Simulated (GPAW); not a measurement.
# Near-edge structure at the S K edge of zinc-blende (ZnS)₁₋ₓ(CdS)ₓ at x = 0.125

What does the S K edge look like in zinc-blende (ZnS)₁₋ₓ(CdS)ₓ at x = 0.125?

Main program and level: GPAW 26.7.0; X-ray absorption from dipole matrix elements to empty bands, plane-wave PAW PBE.

Report form: the programs' logs are mostly left out.

### Step 1. Set-up

The cell holds 16 atoms: 7 Zn, 8 S and 1 Cd. Cell: a = 7.723 Å, b = 7.723 Å, c = 7.723 Å, α = 60.0°, β = 60.0°, γ = 60.0°. 16-atom zinc-blende cell, 1 of 8 Zn sites taken by Cd at random, lattice constants typed for the ends and interpolated (Vegard).

### Step 2. Relaxation

The cell was built by hand, so its atoms are relaxed first: near-edge features follow bond lengths closely.

File relax.py:

```python
import numpy as np
from ase import Atoms
from ase.parallel import parprint, paropen
from gpaw import GPAW, PW, FermiDirac, Mixer, MixerDif, setup_paths
from ase.optimize import BFGS

atoms = Atoms('ZnSZnSZnSZnSCdSZnSZnSZnS',
    cell=[[0, 5.46125, 5.46125],
     [5.46125, 0, 5.46125],
     [5.46125, 5.46125, 0]],
    scaled_positions=[[0.000584, 0.999067, 0.000644],
     [0.122788, 0.126809, 0.124457],
     [0.001416, 0.998907, 0.499511],
     [0.126619, 0.126936, 0.624331],
     [0.997667, 0.499202, 0.998806],
     [0.123317, 0.623835, 0.124541],
     [0.996384, 0.502072, 0.500149],
     [0.124199, 0.621976, 0.628559],
     [0.500374, 0.998534, 0.997346],
     [0.624991, 0.125795, 0.124741],
     [0.499333, 0.001858, 0.504007],
     [0.621592, 0.127224, 0.625293],
     [0.499489, 0.504959, 0.000399],
     [0.626869, 0.625158, 0.125307],
     [0.501667, 0.500985, 0.498667],
     [0.625986, 0.625028, 0.620518]],
    pbc=True)
atoms.calc = GPAW(legacy_gpaw=True, mode=PW(400, force_complex_dtype=True), xc='PBE', setups={},
    kpts={'size': (3, 3, 3), 'gamma': True}, occupations=FermiDirac(0.08),
    charge=0, mixer=Mixer(0.1, 5, 50), maxiter=150,
    convergence={'density': 0.0001, 'eigenstates': 1e-6}, txt='relax.txt')
steps = []
opt = BFGS(atoms, logfile='-')
opt.attach(lambda: steps.append([atoms.get_potential_energy(), float(np.linalg.norm(atoms.get_forces(), axis=1).max())]))
done = opt.run(fmax=0.05, steps=30)
out = dict(done=bool(done), steps=steps, frac=atoms.get_scaled_positions().tolist())
import json
with paropen('out.json', 'w') as f:
    json.dump(out, f)
```

Command:

```console
$ OMP_NUM_THREADS=1 mpirun -n 4 gpaw python relax.py
```

Elapsed: 4.4 min, on 4 MPI ranks of Intel Xeon at 2.70GHz, shared host; peak memory 0.37 GiB.

In 6 steps the energy fell by 388 meV (energies extrapolated to zero smearing) and the largest force to 0.029 eV/Å. Atom 12 (S; the text counts from 1, the script from 0) is among those that moved most, by 0.12 Å.

### Step 3. The field without a hole

The ground state comes first: it tells whether the system has a gap, which decides how the excited electron is treated.

File scf.py:

```python
import numpy as np
from ase import Atoms
from ase.parallel import parprint, paropen
from gpaw import GPAW, PW, FermiDirac, Mixer, MixerDif, setup_paths
from gpaw.test import gen
setup_paths.insert(0, '.')
gen('S', name='nch1s', xcname='PBE', corehole=(1, 0, 0), write_xml=True)
from gpaw.mpi import world
world.barrier()

atoms = Atoms('ZnSZnSZnSZnSCdSZnSZnSZnS',
    cell=[[0, 5.46125, 5.46125],
     [5.46125, 0, 5.46125],
     [5.46125, 5.46125, 0]],
    scaled_positions=[[0.9997515, 0.9989788, 0.9995945],
     [0.1058081, 0.1304745, 0.1316573],
     [0.0013291, 0.998832, 0.5011879],
     [0.1247746, 0.1253128, 0.6252306],
     [0.0004309, 0.499818, 0.9989197],
     [0.1246275, 0.6249637, 0.1240309],
     [0.9988824, 0.5009395, 0.4992898],
     [0.1247968, 0.6249346, 0.6248594],
     [0.4994415, 0.0009541, 0.9995908],
     [0.6303457, 0.1325408, 0.1309395],
     [0.4991151, 0.0008675, 0.5004926],
     [0.6318608, 0.1320866, 0.6059895],
     [0.4988944, 0.5021698, 0.9989607],
     [0.6309011, 0.607204, 0.1310694],
     [0.4987383, 0.5015865, 0.5005564],
     [0.6236397, 0.6266386, 0.624837]],
    pbc=True)
atoms.calc = calc = GPAW(legacy_gpaw=True, mode=PW(400, force_complex_dtype=True), xc='PBE', setups={1: 'nch1s'},
    kpts={'size': (4, 4, 4), 'gamma': True}, occupations=FermiDirac(0.05),
    charge=0, mixer=Mixer(0.1, 5, 50), maxiter=150,
    convergence={'density': 0.0001, 'eigenstates': 1e-6}, txt='scf.txt')
energy = atoms.get_potential_energy() + calc.get_reference_energy()
ef = calc.get_fermi_level()
out = dict(energy=energy, fermi=ef, forces=atoms.get_forces().tolist())
parprint(f'all-electron energy {energy:.4f} eV, Fermi level {ef:.4f} eV')
ev = np.array([[calc.get_eigenvalues(k, s) for k in range(len(calc.get_ibz_k_points()))] for s in range(calc.get_number_of_spins())])
out['homo'], out['lumo'], out['counts'] = ev[ev < ef].max(), ev[ev > ef].min(), sorted(set((ev < ef).sum((0, 2)).tolist()))
out['filled'] = (ev[:, 0] < ef).sum(1).tolist()
import json
with paropen('out.json', 'w') as f:
    json.dump(out, f)
```

Command:

```console
$ OMP_NUM_THREADS=1 mpirun -n 4 gpaw python scf.py
```

Run time: 2.4 min. Hardware: 4 MPI ranks; peak memory 0.43 GiB; 9.6 min of CPU time.

The mesh shows a gap of 1.89 eV. The excited electron is kept all the same, so that all members of the series, with or without a gap, are treated alike.

### Step 4. Cell without a hole, the energy reference

The photon energy needs a difference of total energies, so the cell and mesh of the coming hole run are first run without a hole.

scf.py, as its differences from that of step 3:

```diff
@@ -32,3 +32,3 @@
 atoms.calc = calc = GPAW(legacy_gpaw=True, mode=PW(400, force_complex_dtype=True), xc='PBE', setups={1: 'nch1s'},
-    kpts={'size': (4, 4, 4), 'gamma': True}, occupations=FermiDirac(0.05),
+    kpts={'size': (3, 3, 3), 'gamma': True}, occupations=FermiDirac(0.02),
     charge=0, mixer=Mixer(0.1, 5, 50), maxiter=150,
```

Wall time 80 s (4 MPI ranks); peak memory 0.35 GiB; 5.3 min of CPU time.

Reference energy: -581117.466 eV with the cores included.

### Step 5. Spectrum with XCH, S atom 2

The holes are 7.7 Å apart. In GPAW the data set carries the hole's charge, so charge=0 means a charged cell and charge=-1 a neutral one. The excited electron is kept in the cell, where it fills the lowest empty states and screens the hole. After the field has converged, empty bands are computed with the density fixed and the dipole matrix elements are summed.

The absorber has 3 Zn at 2.33 Å and 1 Cd at 2.48 Å (distorted tetrahedral).

File xas.py:

```python
import numpy as np
from ase import Atoms
from ase.parallel import parprint, paropen
from gpaw import GPAW, PW, FermiDirac, Mixer, MixerDif, setup_paths
from gpaw.test import gen
setup_paths.insert(0, '.')
gen('S', name='fch1s', xcname='PBE', corehole=(1, 0, 1), write_xml=True)
from gpaw.mpi import world
world.barrier()

atoms = Atoms('ZnSZnSZnSZnSCdSZnSZnSZnS',
    cell=[[0, 5.46125, 5.46125],
     [5.46125, 0, 5.46125],
     [5.46125, 5.46125, 0]],
    scaled_positions=[[0.9997515, 0.9989788, 0.9995945],
     [0.1058081, 0.1304745, 0.1316573],
     [0.0013291, 0.998832, 0.5011879],
     [0.1247746, 0.1253128, 0.6252306],
     [0.0004309, 0.499818, 0.9989197],
     [0.1246275, 0.6249637, 0.1240309],
     [0.9988824, 0.5009395, 0.4992898],
     [0.1247968, 0.6249346, 0.6248594],
     [0.4994415, 0.0009541, 0.9995908],
     [0.6303457, 0.1325408, 0.1309395],
     [0.4991151, 0.0008675, 0.5004926],
     [0.6318608, 0.1320866, 0.6059895],
     [0.4988944, 0.5021698, 0.9989607],
     [0.6309011, 0.607204, 0.1310694],
     [0.4987383, 0.5015865, 0.5005564],
     [0.6236397, 0.6266386, 0.624837]],
    pbc=True)
atoms.calc = calc = GPAW(legacy_gpaw=True, mode=PW(400, force_complex_dtype=True), xc='PBE', setups={1: 'fch1s'},
    kpts={'size': (3, 3, 3), 'gamma': True}, occupations=FermiDirac(0.04),
    charge=-1, mixer=Mixer(0.1, 5, 50), maxiter=150,
    convergence={'density': 0.0001, 'eigenstates': 1e-6}, txt='scf.txt')
energy = atoms.get_potential_energy() + calc.get_reference_energy()
ef = calc.get_fermi_level()
out = dict(energy=energy, fermi=ef, forces=atoms.get_forces().tolist())
parprint(f'all-electron energy {energy:.4f} eV, Fermi level {ef:.4f} eV')
ev = np.array([[calc.get_eigenvalues(k, s) for k in range(len(calc.get_ibz_k_points()))] for s in range(calc.get_number_of_spins())])
out['homo'], out['lumo'], out['counts'] = ev[ev < ef].max(), ev[ev > ef].min(), sorted(set((ev < ef).sum((0, 2)).tolist()))
out['filled'] = (ev[:, 0] < ef).sum(1).tolist()

from ase.units import Ha
from gpaw.xas import dipole_matrix_elements
nb = int(calc.get_number_of_electrons() / 2) + 167
top, nb = nb, nb + 8 + nb // 12
nscf = calc.fixed_density(kpts={'size': (4, 4, 4), 'gamma': True}, nbands=nb,
    convergence={'bands': top, 'eigenstates': 5e-3}, maxiter=60, txt='nscf.txt')
cell = atoms.cell.array
ops = [cell.T @ U.T @ np.linalg.inv(cell.T) for U in nscf.wfs.kd.symmetry.op_scc]
filled = [72]  # bands filled in the ground state, by spin
E = np.arange(-6, 30, 0.1)
fwhm = np.interp(E, [4, 25], [0.9, 3.5])
Y, X, zero, highest = 0, 0, 1e9, 1e9
for spin in range(nscf.get_number_of_spins()):
    wfs = nscf.wfs
    mine = wfs.bd.get_slice()  # this rank's bands
    A = dipole_matrix_elements(wfs.setups[1])
    eps = np.zeros((wfs.kd.nibzkpts, nb))
    d = np.zeros((3, A.shape[1], wfs.kd.nibzkpts, nb), complex)
    for kpt in wfs.kpt_u:
        if kpt.s == spin and 1 in kpt.P_ani:
            eps[kpt.k, mine] = kpt.eps_n * Ha
            d[:, :, kpt.k, mine] = (kpt.weight * wfs.nspins / 2) ** 0.5 * np.inner(A, kpt.P_ani[1])
    world.sum(eps)
    world.sum(d)
    T = np.einsum('amkn,bmkn->abkn', d, d.conj()).real
    T = sum(np.einsum('ai,ijkn,bj->abkn', R, T, R) for R in ops) / len(ops)
    empty = np.ones_like(eps, bool) & (np.arange(nb) >= filled[spin])
    zero, highest = min(zero, eps[empty].min()), min(highest, eps[:, top - 1].min())
    lines = [(eps, T, empty)] if spin == 0 else lines + [(eps, T, empty)]
for eps, T, empty in lines:
    f = np.einsum('aakn->akn', T).reshape(3, -1)
    x = eps.ravel() - zero
    w = np.interp(x, E, fwhm) / 2.35482
    g = np.exp(-0.5 * ((E[:, None] - x) / w) ** 2) / (w * (2 * np.pi) ** 0.5)
    Y = Y + (f * empty.ravel()) @ g.T
    X = X + (f * ~empty.ravel()) @ g.T
out.update(E=E.round(2).tolist(), xas=Y.tolist(), xes=X.tolist(), zero=zero, valid=highest - zero, nk=len(eps), nb=nb)
for i in range(0, len(E), 10):
    parprint(f'{E[i]:7.2f}', *(f'{v:10.3e}' for v in Y[:, i]))
import json
with paropen('out.json', 'w') as f:
    json.dump(out, f)
```

Command:

```console
$ OMP_NUM_THREADS=1 mpirun -n 4 gpaw python xas.py
```

Wall time 5.9 min (4 MPI ranks); peak memory 0.76 GiB.

The S K spectrum, S atom 2, excited-electron core hole (neutral cell) (energy from the bottom of the conduction band, which holds the excited electron; intensity scaled to a mean of 1 over the first 20 eV):

```
E (eV)  intensity
  -2.0       0.00
  -1.5       0.00
  -1.0       0.00
  -0.5       0.00
   0.0       0.01
   0.5       0.09
   1.0       0.31
   1.5       0.80
   2.0       1.50
   2.5       1.91
   3.0       1.82
   3.5       1.51
   4.0       1.70
   4.5       1.31
   5.0       1.05
   5.5       1.34
   6.0       1.68
   6.5       1.70
   7.0       1.41
   7.5       1.12
   8.0       0.98
   8.5       0.94
   9.0       0.91
   9.5       0.78
  10.0       0.61
  10.5       0.50
  11.0       0.49
  11.5       0.56
  12.0       0.66
  12.5       0.77
  13.0       0.89
  13.5       1.01
  14.0       1.11
  14.5       1.16
  15.0       1.17
  15.5       1.15
  16.0       1.08
  16.5       0.99
  17.0       0.89
  17.5       0.81
  18.0       0.75
  18.5       0.71
  19.0       0.68
  19.5       0.67
  20.0       0.67
  20.5       0.68
  21.0       0.70
  21.5       0.72
  22.0       0.74
  22.5       0.76
  23.0       0.76
  23.5       0.77
  24.0       0.78
  24.5       0.81
  25.0       0.87
  25.5       0.95
  26.0       1.03
  26.5       1.11
  27.0       1.17
  27.5       1.20
```

Main maxima below 24 eV (height): 2.7 eV (1.93), 4.0 eV (1.70), 6.3 eV (1.74) and 15.0 eV (1.17). A K edge sees empty p states on the absorber.

The total-energy difference is 2484.40 eV. One term is added: -16.94 eV, since the hole is spin-paired here and a spin-polarised one costs that much less in the free atom (computed apart). The photon energy is then 2467.46 eV. The functional leaves an error of a few eV in such absolute values.

### Step 6. Reference energy of the cell

The absorbing element, whose data set is made anew, changes for the next run, so it gets a reference energy of its own.

scf.py, as its differences from that of step 4:

```diff
@@ -6,3 +6,3 @@
 setup_paths.insert(0, '.')
-gen('S', name='nch1s', xcname='PBE', corehole=(1, 0, 0), write_xml=True)
+gen('Zn', name='nch1s', xcname='PBE', corehole=(1, 0, 0), write_xml=True)
 from gpaw.mpi import world
@@ -31,3 +31,3 @@
     pbc=True)
-atoms.calc = calc = GPAW(legacy_gpaw=True, mode=PW(400, force_complex_dtype=True), xc='PBE', setups={1: 'nch1s'},
+atoms.calc = calc = GPAW(legacy_gpaw=True, mode=PW(400, force_complex_dtype=True), xc='PBE', setups={0: 'nch1s'},
     kpts={'size': (3, 3, 3), 'gamma': True}, occupations=FermiDirac(0.02),
```

Command:

```console
$ OMP_NUM_THREADS=1 mpirun -n 4 gpaw python scf.py
```

Wall time 73 s (4 MPI ranks); peak memory 0.35 GiB.

Reference energy: -581117.466 eV with the cores included.

### Step 7. Spectrum with XCH, Zn atom 1

The holes are 7.7 Å apart. The excited electron is kept in the cell, where it fills the lowest empty states and screens the hole. After the field has converged, empty bands are computed with the density fixed and the dipole matrix elements are summed.

The absorber has 2 S at 2.33 Å and 2 S at 2.36 Å (tetrahedral).

xas.py, as its differences from that of step 5:

```diff
@@ -6,3 +6,3 @@
 setup_paths.insert(0, '.')
-gen('S', name='fch1s', xcname='PBE', corehole=(1, 0, 1), write_xml=True)
+gen('Zn', name='fch1s', xcname='PBE', corehole=(1, 0, 1), write_xml=True)
 from gpaw.mpi import world
@@ -31,3 +31,3 @@
     pbc=True)
-atoms.calc = calc = GPAW(legacy_gpaw=True, mode=PW(400, force_complex_dtype=True), xc='PBE', setups={1: 'fch1s'},
+atoms.calc = calc = GPAW(legacy_gpaw=True, mode=PW(400, force_complex_dtype=True), xc='PBE', setups={0: 'fch1s'},
     kpts={'size': (3, 3, 3), 'gamma': True}, occupations=FermiDirac(0.04),
@@ -53,3 +53,3 @@
 E = np.arange(-6, 30, 0.1)
-fwhm = np.interp(E, [4, 25], [0.9, 3.5])
+fwhm = np.interp(E, [4, 25], [1.67, 3.5])
 Y, X, zero, highest = 0, 0, 1e9, 1e9
@@ -58,3 +58,3 @@
     mine = wfs.bd.get_slice()  # this rank's bands
-    A = dipole_matrix_elements(wfs.setups[1])
+    A = dipole_matrix_elements(wfs.setups[0])
     eps = np.zeros((wfs.kd.nibzkpts, nb))
@@ -62,5 +62,5 @@
     for kpt in wfs.kpt_u:
-        if kpt.s == spin and 1 in kpt.P_ani:
+        if kpt.s == spin and 0 in kpt.P_ani:
             eps[kpt.k, mine] = kpt.eps_n * Ha
-            d[:, :, kpt.k, mine] = (kpt.weight * wfs.nspins / 2) ** 0.5 * np.inner(A, kpt.P_ani[1])
+            d[:, :, kpt.k, mine] = (kpt.weight * wfs.nspins / 2) ** 0.5 * np.inner(A, kpt.P_ani[0])
     world.sum(eps)
```

Command:

```console
$ OMP_NUM_THREADS=1 mpirun -n 4 gpaw python xas.py
```

Run time: 6.3 min. Hardware: 4 MPI ranks; peak memory 0.77 GiB.

The Zn K spectrum, Zn atom 1, excited-electron core hole (neutral cell) (energy from the bottom of the conduction band, which holds the excited electron; intensity scaled to a mean of 1 over the first 20 eV):

```
E (eV)  isotropic  ε ∥ x  ε ∥ y
 -2.00       0.00   0.00   0.00
 -1.25       0.00   0.00   0.00
 -0.50       0.01   0.01   0.01
  0.25       0.05   0.04   0.05
  1.00       0.20   0.16   0.22
  1.75       0.54   0.44   0.59
  2.50       0.93   0.78   1.00
  3.25       1.18   1.07   1.23
  4.00       1.58   1.56   1.59
  4.75       1.99   2.05   1.96
  5.50       1.79   1.87   1.75
  6.25       1.18   1.23   1.15
  7.00       0.82   0.85   0.80
  7.75       0.84   0.85   0.84
  8.50       0.97   0.97   0.97
  9.25       0.95   0.96   0.95
 10.00       0.88   0.91   0.86
 10.75       0.91   0.95   0.89
 11.50       1.00   1.01   0.99
 12.25       1.01   1.01   1.02
 13.00       1.00   0.98   1.01
 13.75       1.01   0.99   1.02
 14.50       1.02   1.01   1.03
 15.25       1.03   1.02   1.03
 16.00       1.03   1.03   1.03
 16.75       1.02   1.02   1.02
 17.50       1.00   0.99   1.00
 18.25       0.96   0.96   0.96
 19.00       0.91   0.91   0.90
 19.75       0.85   0.86   0.84
 20.50       0.80   0.82   0.79
 21.25       0.77   0.80   0.76
 22.00       0.78   0.81   0.77
 22.75       0.81   0.83   0.80
 23.50       0.84   0.85   0.84
 24.25       0.86   0.86   0.86
 25.00       0.87   0.86   0.88
 25.75       0.91   0.90   0.92
 26.50       0.97   0.96   0.98
 27.25       1.02   1.02   1.02
```

Main maxima below 26 eV (height): 5.0 eV (2.01), 8.8 eV (0.99) and 15.8 eV (1.03). 

The total-energy difference is 9692.74 eV. One term is added: -30.96 eV, since the hole is spin-paired here and a spin-polarised one costs that much less in the free atom (computed apart). The photon energy is then 9661.78 eV. The tabulated edge of the element is 9659 eV. The functional leaves an error of a few eV in such absolute values.

### Step 8. What came out

```json
{
  "absorber and edge": "S K, atom 2 of the ground-state input (counted from 1)",
  "surroundings": "3 Zn at 2.33 Å and 1 Cd at 2.48 Å (distorted tetrahedral)",
  "highest intensity below 16 eV": "2.7 eV above the zero, height 1.93",
  "photon energy of the zero, with the added terms": "2467.5 eV (raw 2484.4 eV; uncertain by a few eV)"
}
```

**Reading.** The S K edge of atom 2, with 3 Zn at 2.33 Å and 1 Cd at 2.48 Å (distorted tetrahedral), has its highest intensity of the first 16 eV at 2.7 eV above the zero, near 2470 eV in photon energy (uncertain by a few eV), 1.9 times the mean level of the first 20 eV (Gaussian full width 0.9 eV up to 4 eV, rising linearly to 3.5 eV at 25 eV). The mesh is coarse (0.25 Å⁻¹ between points), so small maxima may be mesh ripples. Lifetime broadening is put in by hand, and intensities beyond about 20 eV depend on it and on the partial waves; weight that the partial waves miss at high energy is lost.

[Logs are printed without paths, hosts, clocks, repeated set-up lines and the standing remarks that a program may print on its own settings, such as how far it seeks lower states.]

[Hosts, paths, dates, database ids (printed as entryN), source tags and the programs' standing remarks are cut or masked in the printed files.]

[Lists of maxima count a maximum above −3 eV only where it reaches 4 % of the highest in the window and stands out from its surroundings by 2 % of it (1.5 % where it reaches 55 %); shoulders and weaker maxima are passed over, and of the rest the first, up to two pre-edge ones and the few strongest are named.]
